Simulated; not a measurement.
# Pulling apart: 1,4-phenylene with amine ends, between Au (111) faces with adatoms

When does the contact break, and what does it conduct before?

Calculated with an electronic-structure code; DFT PBE, plane waves, PAW; relaxation of a junction, electrodes held but for their tips, in the first sound run; inputs show where later runs differ.

## (1) Set-up

The cell holds 63 atoms: 47 Au, 2 N, 6 C and 8 H. Its edges and angles: a = 8.825 Å, b = 8.825 Å, c = 20.656 Å, α = 90.0°, β = 90.0°, γ = 60.0°. Regions: lower lead, 28 atoms (28 Au); bridge, 16 atoms (2 N, 6 C and 8 H); upper lead, 19 atoms (19 Au). The structure is stacked along c, and the current runs across the ab planes.

## (2) Relaxing the junction, displacement -1.2 Å

The bridge and the electrodes' tips relax, while 45 atoms stay at the lead's spacing, so that the ends still repeat as a lead. The trace starts at a displacement of -1.2 Å from the geometry as built.

Input file input.yaml:

```yaml
crystal:
  lattice:
    - [8.8246926292, 0.0, 0.0]
    - [4.4123463146, 7.6424079975, 0.0]
    - [0.0, 0.0, 20.6561017437]
  atoms:
    - { symbol: Au, position: [0.833333333, 0.833333333, 0.0] }
    - { symbol: Au, position: [0.833333333, 0.166666667, 0.0] }
    - { symbol: Au, position: [0.833333333, 0.5, 0.0] }
    - { symbol: Au, position: [0.166666667, 0.833333333, 0.0] }
    - { symbol: Au, position: [0.166666667, 0.166666667, 0.0] }
    - { symbol: Au, position: [0.166666667, 0.5, 0.0] }
    - { symbol: Au, position: [0.5, 0.833333333, 0.0] }
    - { symbol: Au, position: [0.5, 0.166666667, 0.0] }
    - { symbol: Au, position: [0.5, 0.5, 0.0] }
    - { symbol: Au, position: [0.944444444, 0.944444444, 0.116274462] }
    - { symbol: Au, position: [0.944444444, 0.277777778, 0.116274462] }
    - { symbol: Au, position: [0.944444444, 0.611111111, 0.116274462] }
    - { symbol: Au, position: [0.277777778, 0.944444444, 0.116274462] }
    - { symbol: Au, position: [0.277777778, 0.277777778, 0.116274462] }
    - { symbol: Au, position: [0.277777778, 0.611111111, 0.116274462] }
    - { symbol: Au, position: [0.611111111, 0.944444444, 0.116274462] }
    - { symbol: Au, position: [0.611111111, 0.277777778, 0.116274462] }
    - { symbol: Au, position: [0.611111111, 0.611111111, 0.116274462] }
    - { symbol: Au, position: [0.055555556, 0.055555556, 0.232548924] }
    - { symbol: Au, position: [0.055555556, 0.388888889, 0.232548924] }
    - { symbol: Au, position: [0.055555556, 0.722222222, 0.232548924] }
    - { symbol: Au, position: [0.388888889, 0.055555556, 0.232548924] }
    - { symbol: Au, position: [0.388888889, 0.388888889, 0.232548924] }
    - { symbol: Au, position: [0.388888889, 0.722222222, 0.232548924] }
    - { symbol: Au, position: [0.722222222, 0.055555556, 0.232548924] }
    - { symbol: Au, position: [0.722222222, 0.388888889, 0.232548924] }
    - { symbol: Au, position: [0.722222222, 0.722222222, 0.232548924] }
    - { symbol: Au, position: [0.5, 0.5, 0.321319436] }
    - { symbol: "N", position: [0.602628075, 0.294681014, 0.396997051] }
    - { symbol: C, position: [0.55600678, 0.387952084, 0.455286904] }
    - { symbol: C, position: [0.662467299, 0.446760889, 0.482111843] }
    - { symbol: C, position: [0.609271724, 0.553184527, 0.537252736] }
    - { symbol: C, position: [0.443992944, 0.612048127, 0.564077822] }
    - { symbol: C, position: [0.337532371, 0.553239471, 0.537252822] }
    - { symbol: C, position: [0.390727975, 0.446815815, 0.482111932] }
    - { symbol: "N", position: [0.397371772, 0.705319067, 0.622367716] }
    - { symbol: H, position: [0.733783158, 0.223414225, 0.38964629] }
    - { symbol: H, position: [0.542698462, 0.223453186, 0.389646201] }
    - { symbol: H, position: [0.789105886, 0.408769068, 0.460823022] }
    - { symbol: H, position: [0.697951756, 0.591133084, 0.558541402] }
    - { symbol: H, position: [0.210893686, 0.591231424, 0.558541562] }
    - { symbol: H, position: [0.302047897, 0.40886743, 0.460823221] }
    - { symbol: H, position: [0.457301417, 0.776546833, 0.610353808] }
    - { symbol: H, position: [0.266216658, 0.776585777, 0.610353823] }
    - { symbol: Au, position: [0.5, 0.5, 0.678680564] }
    - { symbol: Au, position: [0.277777778, 0.277777778, 0.767451076] }
    - { symbol: Au, position: [0.277777778, 0.611111111, 0.767451076] }
    - { symbol: Au, position: [0.277777778, 0.944444444, 0.767451076] }
    - { symbol: Au, position: [0.611111111, 0.277777778, 0.767451076] }
    - { symbol: Au, position: [0.611111111, 0.611111111, 0.767451076] }
    - { symbol: Au, position: [0.611111111, 0.944444444, 0.767451076] }
    - { symbol: Au, position: [0.944444444, 0.277777778, 0.767451076] }
    - { symbol: Au, position: [0.944444444, 0.611111111, 0.767451076] }
    - { symbol: Au, position: [0.944444444, 0.944444444, 0.767451076] }
    - { symbol: Au, position: [0.388888889, 0.388888889, 0.883725538] }
    - { symbol: Au, position: [0.388888889, 0.722222222, 0.883725538] }
    - { symbol: Au, position: [0.388888889, 0.055555556, 0.883725538] }
    - { symbol: Au, position: [0.722222222, 0.388888889, 0.883725538] }
    - { symbol: Au, position: [0.722222222, 0.722222222, 0.883725538] }
    - { symbol: Au, position: [0.722222222, 0.055555556, 0.883725538] }
    - { symbol: Au, position: [0.055555556, 0.388888889, 0.883725538] }
    - { symbol: Au, position: [0.055555556, 0.722222222, 0.883725538] }
    - { symbol: Au, position: [0.055555556, 0.055555556, 0.883725538] }
kpoints:
  mp_grid: { grid: [2, 2, 1] }
scf:
  occupations: { method: fermi_dirac, width: 0.1 }
hamiltonian:
  xc: pbe
relax:
  constraints:
    - { sites: [0, 1, 2, 3, 4, 5, 6, 7, 8, 9, 10, 11, 12, 13, 14, 15, 16, 17, 18, 19, 20, 21, 22, 23, 24, 25, 26, 45, 46, 47, 48, 49, 50, 51, 52, 53, 54, 55, 56, 57, 58, 59, 60, 61, 62] }
  f_tol: 0.05
  max_steps: 45
```

On the command line:

```
$ dft run input.yaml --threads 16 --pin off --max-ram 61440MiB --backend cuda --events-out ev --progress --plain --runs-dir out --max-vram 78GiB
```

Numbers of over 12 decimals in the logs are rounded to 6 here.

What it wrote:

```text
Engine: dft, aarch64-unknown-linux-gnu
Pseudopotentials: kind: paw
Pseudopotential: Au, paw, valence charge 19, recommended cutoff 420 eV (normal), Au.paw
Pseudopotential: N, paw, valence charge 5, recommended cutoff 420 eV (normal), N.paw
Pseudopotential: C, paw, valence charge 4, recommended cutoff 420 eV (normal), C.paw
Pseudopotential: H, paw, valence charge 1, recommended cutoff 420 eV (normal), H.paw
Functional definition: PBE
  parameter kappa = 0.804
  parameter beta = 0.066725
  exchange = pbe_x(kappa = kappa, mu = beta*pi^2/3)
  correlation = pbe_c(beta = beta)
[...]
Crystal: 63 atoms, lattice volume = 1393.087 Å³
Basis set: ecut = 420 eV, 27183 PW (Γ), exchange–correlation on 120×120×288 points (8 copies of the dense FFT grid, shifted against one another)
Bands: 561, of which v1, the nominal top of the filled ones, is band 468 counted from 1 (467 counted from 0)
Symmetry: 1 space group operations
Space group: P1 (ITA 1), of the structure as read, at distance tolerance 1.1e-4 Å
k-points: 4
Non-local potential: Au, projectors of the file, l = 0: 3, l = 1: 2, l = 2: 2, l = 3: 1
Non-local potential: N, projectors of the file, l = 0: 2, l = 1: 2, l = 2: 1
Non-local potential: C, projectors of the file, l = 0: 2, l = 1: 2, l = 2: 1
Non-local potential: H, projectors of the file, l = 0: 2, l = 1: 1
PAW form: soft (Blöchl's): semilocal exchange-correlation on the pseudo side does not see the compensation charge
PAW one-centre angular grid: Au, 590 points (default); XC on 64 Gauss nodes
PAW one-centre angular grid: N, 110 points (default); XC on 64 Gauss nodes
PAW one-centre angular grid: C, 110 points (default); XC on 64 Gauss nodes
PAW one-centre angular grid: H, 110 points (default); XC on 64 Gauss nodes
Initial density: superposition of atomic densities (neutral atoms: chi_scale 0, normalization atom), corrected by the library's trained network
Initial wavefunctions: pseudopotential atomic-orbital guess
[...]
Functional: x = pbe(κ = 0.804, μ = 0.219515), c = pbe(β = 0.066725)
SCF iter   1: F=—  HF=-620409.216662 eV  |F-HF|=—  |Δ(HF+E_count)|=         —  Δρ=3.80e-3  dr2=9.91e-1  ethr=1.77e-3  ⟨swp⟩=5.2  Hψ=8010  notcnv=0  defer=219
preconditioner: auto → LDOS  [metal: Δε(μ)=0.031 eV  Ē_g=9.100 eV  σ=0.100 eV  W_gap=0.08  n_scr=400 (ndim 8)  ℏωp=23.5 eV  f_vac=0.297  D(μ)=33.23/eV (n_scr^D=198)  β→1.0]
SCF iter   2: F=—  HF=-620409.172503 eV  |F-HF|=—  |Δ(HF+E_count)|=   4.42e-2  Δρ=3.02e-3  dr2=1.83e-1  ethr=1.06e-4  ⟨swp⟩=2.0  Hψ=3812  notcnv=0  defer=257
[...]
SCF iter   7: F=-620409.149417 eV  HF=-620409.149429 eV  |F-HF|=1.20e-5  |Δ(HF+E_count)|=   1.17e-5  Δρ=1.95e-5  dr2=1.50e-5  ethr=6.68e-9  ⟨swp⟩=2.0  Hψ=7200  notcnv=0
SCF 1 converged in 7 iterations: F = -620409.149417 eV  dr2 = 1.50e-5
  greatest PAW one-centre occupation: 1.000 electrons in one spin orbital (limit 2), on the Au atom at site 4 (counted from 0), in its partial waves of l = 0
relax step   1: F+E_penalty+E_count = -620409.14941741 eV  Δ(F+E_penalty+E_count) = +0.000e0 eV  max|allowed force component| = 3.778e0 eV/Å  Δτ_max = 0.0000 Å  (7 SCF iters, dr2 threshold 6.25e-5 eV, accepted)
[...]
preconditioner: auto → LDOS  [metal: Δε(μ)=0.035 eV  Ē_g=9.041 eV  σ=0.100 eV  W_gap=0.09  n_scr=400 (ndim 8)  ℏωp=23.5 eV  f_vac=0.295  D(μ)=32.24/eV (n_scr^D=198)  β→1.0]
[...]
SCF 2 converged in 6 iterations: F = -620410.582775 eV  dr2 = 2.98e-5
  greatest PAW one-centre occupation: 1.000 electrons in one spin orbital (limit 2), on the Au atom at site 23 (counted from 0), in its partial waves of l = 0
relax step   2: F+E_penalty+E_count = -620410.58277520 eV  Δ(F+E_penalty+E_count) = -1.433e0 eV  max|allowed force component| = 2.550e0 eV/Å  Δτ_max = 0.1930 Å  (6 SCF iters, dr2 threshold 1.00e-4 eV, accepted)
[...]
SCF 3 converged in 7 iterations: F = -620411.264010 eV  dr2 = 1.44e-5
relax step   3: F+E_penalty+E_count = -620411.26400997 eV  Δ(F+E_penalty+E_count) = -6.812e-1 eV  max|allowed force component| = 1.404e0 eV/Å  Δτ_max = 0.1939 Å  (7 SCF iters, dr2 threshold 1.00e-4 eV, accepted)
[...]
relax step   4: F+E_penalty+E_count = -620411.44330336 eV  Δ(F+E_penalty+E_count) = -1.793e-1 eV  max|allowed force component| = 4.983e-1 eV/Å  Δτ_max = 0.2000 Å  (6 SCF iters, dr2 threshold 1.00e-4 eV, accepted)
[...]
relax step   7: F+E_penalty+E_count = -620411.57369637 eV  Δ(F+E_penalty+E_count) = -5.298e-2 eV  max|allowed force component| = 7.302e-1 eV/Å  Δτ_max = 0.1962 Å  (6 SCF iters, dr2 threshold 4.68e-5 eV, accepted)
[...]
relax step  10: F+E_penalty+E_count = -620411.83989294 eV  Δ(F+E_penalty+E_count) = -7.905e-2 eV  max|allowed force component| = 4.937e-1 eV/Å  Δτ_max = 0.1940 Å  (7 SCF iters, dr2 threshold 1.00e-4 eV, accepted)
[...]
relax step  13: F+E_penalty+E_count = -620412.02261830 eV  Δ(F+E_penalty+E_count) = -3.661e-2 eV  max|allowed force component| = 6.340e-1 eV/Å  Δτ_max = 0.1947 Å  (6 SCF iters, dr2 threshold 1.00e-4 eV, accepted)
[...]
SCF 15 converged in 6 iterations: F = -620412.041213 eV  dr2 = 4.65e-6
[...]
relax step  16: F+E_penalty+E_count = -620412.04256666 eV  Δ(F+E_penalty+E_count) = -1.354e-3 eV  max|allowed force component| = 2.204e-2 eV/Å  Δτ_max = 0.0252 Å  (8 SCF iters, accepted)
[...]
F+E_penalty+E_count = -620412.04256666 eV   max|allowed force component| = 2.204e-2 eV/Å
  atoms:
    - { symbol: Au, position: [0.833333, 0.833333, 0.0] }
    - { symbol: Au, position: [0.833333, 0.166667, 0.0] }
    - { symbol: Au, position: [0.833333, 0.5, 0.0] }
    - { symbol: Au, position: [0.166666667, 0.833333, 0.0] }
    - { symbol: Au, position: [0.166666667, 0.166667, 0.0] }
    - { symbol: Au, position: [0.166666667, 0.5, 0.0] }
    - { symbol: Au, position: [0.500000, 0.833333, 0.0] }
    - { symbol: Au, position: [0.5, 0.166667, 0.0] }
    - { symbol: Au, position: [0.5, 0.5, 0.0] }
    - { symbol: Au, position: [0.944444, 0.944444, 0.116274462] }
    - { symbol: Au, position: [0.944444, 0.277778, 0.116274462] }
    - { symbol: Au, position: [0.944444, 0.611111, 0.116274462] }
    - { symbol: Au, position: [0.277778, 0.944444, 0.116274462] }
    - { symbol: Au, position: [0.277777778, 0.277778, 0.116274462] }
    - { symbol: Au, position: [0.277777778, 0.611111, 0.116274462] }
    - { symbol: Au, position: [0.611111111, 0.944444, 0.116274462] }
    - { symbol: Au, position: [0.611111111, 0.277778, 0.116274462] }
    - { symbol: Au, position: [0.611111111, 0.611111, 0.116274462] }
    - { symbol: Au, position: [0.055556, 0.055555556, 0.232548924] }
    - { symbol: Au, position: [0.055556, 0.388889, 0.232548924] }
    - { symbol: Au, position: [0.055556, 0.722222, 0.232548924] }
    - { symbol: Au, position: [0.388888889, 0.055555556, 0.232548924] }
    - { symbol: Au, position: [0.388888889, 0.388889, 0.232548924] }
    - { symbol: Au, position: [0.388889, 0.722222, 0.232548924] }
    - { symbol: Au, position: [0.722222, 0.055555556, 0.232548924] }
    - { symbol: Au, position: [0.722222, 0.388889, 0.232548924] }
    - { symbol: Au, position: [0.722222, 0.722222, 0.232548924] }
    - { symbol: Au, position: [0.495939, 0.508119, 0.336199] }
    - { symbol: N, position: [0.571835, 0.356285, 0.431152] }
    - { symbol: C, position: [0.512255, 0.475458, 0.484522] }
    - { symbol: C, position: [0.617481, 0.538630, 0.509352] }
    - { symbol: C, position: [0.551783, 0.671461, 0.555514] }
    - { symbol: C, position: [0.374042, 0.751926, 0.575604] }
    - { symbol: C, position: [0.276714, 0.671533, 0.555496] }
    - { symbol: C, position: [0.343832, 0.538695, 0.509337] }
    - { symbol: N, position: [0.294056, 0.911938, 0.606412] }
    - { symbol: H, position: [0.704721, 0.278417, 0.429792] }
    - { symbol: H, position: [0.516782, 0.278449, 0.429786] }
    - { symbol: H, position: [0.751537, 0.485426, 0.492159] }
    - { symbol: H, position: [0.633186, 0.723396, 0.573170] }
    - { symbol: H, position: [0.143359, 0.723518, 0.573140] }
    - { symbol: H, position: [0.262949, 0.485536, 0.492135] }
    - { symbol: H, position: [0.373708, 0.942695, 0.632074] }
    - { symbol: H, position: [0.183616, 0.942742, 0.632061] }
    - { symbol: Au, position: [0.499027, 0.501973, 0.662906] }
    - { symbol: Au, position: [0.277777778, 0.277778, 0.767451076] }
    - { symbol: Au, position: [0.277777778, 0.611111, 0.767451076] }
    - { symbol: Au, position: [0.277778, 0.944444, 0.767451076] }
    - { symbol: Au, position: [0.611111111, 0.277778, 0.767451076] }
    - { symbol: Au, position: [0.611111111, 0.611111, 0.767451076] }
    - { symbol: Au, position: [0.611111111, 0.944444, 0.767451076] }
    - { symbol: Au, position: [0.944444, 0.277778, 0.767451076] }
    - { symbol: Au, position: [0.944444, 0.611111, 0.767451076] }
    - { symbol: Au, position: [0.944444, 0.944444, 0.767451076] }
    - { symbol: Au, position: [0.388888889, 0.388889, 0.883725538] }
    - { symbol: Au, position: [0.388889, 0.722222, 0.883725538] }
    - { symbol: Au, position: [0.388888889, 0.055555556, 0.883725538] }
    - { symbol: Au, position: [0.722222, 0.388889, 0.883725538] }
    - { symbol: Au, position: [0.722222, 0.722222, 0.883725538] }
    - { symbol: Au, position: [0.722222, 0.055555556, 0.883725538] }
    - { symbol: Au, position: [0.055556, 0.388889, 0.883725538] }
    - { symbol: Au, position: [0.055556, 0.722222, 0.883725538] }
    - { symbol: Au, position: [0.055556, 0.055555556, 0.883725538] }
```

Run time: 19 s. Hardware: 1 × NVIDIA GB200 with 16 threads of Arm Neoverse V2, shared host; peak memory 1.6 GiB; 57 s of CPU time.

This run has no spin polarisation although its electron count is odd.

Step by step:

| step | energy less that of the first step (eV) | largest force component (eV/Å) |
| --- | --- | --- |
| 1 | 0.0000 | 3.7781 |
| 2 | -1.4334 | 2.5499 |
| 3 | -2.1146 | 1.4044 |
| 4 | -2.2939 | 0.4983 |
| 5 | -2.3440 | 0.2335 |
| 6 | -2.3713 | 0.4615 |
| 7 | -2.4243 | 0.7302 |
| 8 | -2.5123 | 0.6873 |
| 9 | -2.6114 | 0.7432 |
| 10 | -2.6905 | 0.4937 |
| 11 | -2.7738 | 0.2520 |
| 12 | -2.8366 | 0.8691 |
| 13 | -2.8732 | 0.6340 |
| 14 | -2.8846 | 0.2260 |
| 15 | -2.8918 | 0.0650 |
| 16 | -2.8932 | 0.0220 |

The atoms that moved most (Å):

| atom | dx | dy | dz | length |
| --- | --- | --- | --- | --- |
| N36 | 0.000 | 1.579 | -0.330 | 1.613 |
| H43 | -0.005 | 1.270 | 0.449 | 1.347 |
| H44 | 0.004 | 1.270 | 0.448 | 1.347 |
| C33 | 0.000 | 1.069 | 0.238 | 1.095 |
| H40 | 0.012 | 1.011 | 0.302 | 1.055 |
| H41 | -0.012 | 1.011 | 0.302 | 1.055 |
| C32 | 0.015 | 0.904 | 0.377 | 0.980 |
| C34 | -0.015 | 0.904 | 0.377 | 0.980 |

Numbers from this step:

```yaml
energy_at_zero_smearing: -620411.5521 eV
```

The largest force component on a free atom ends at 0.022 eV/Å, under the limit of 0.05. 

(Continued in part 2 of 6.)

[Logs are printed without paths, hosts, clocks, repeated set-up lines and the standing remarks that a program may print on its own settings, such as how far it seeks lower states.]

[Hosts, paths, dates, database ids (printed as entryN), source tags and the programs' standing remarks are cut or masked in the printed files.]
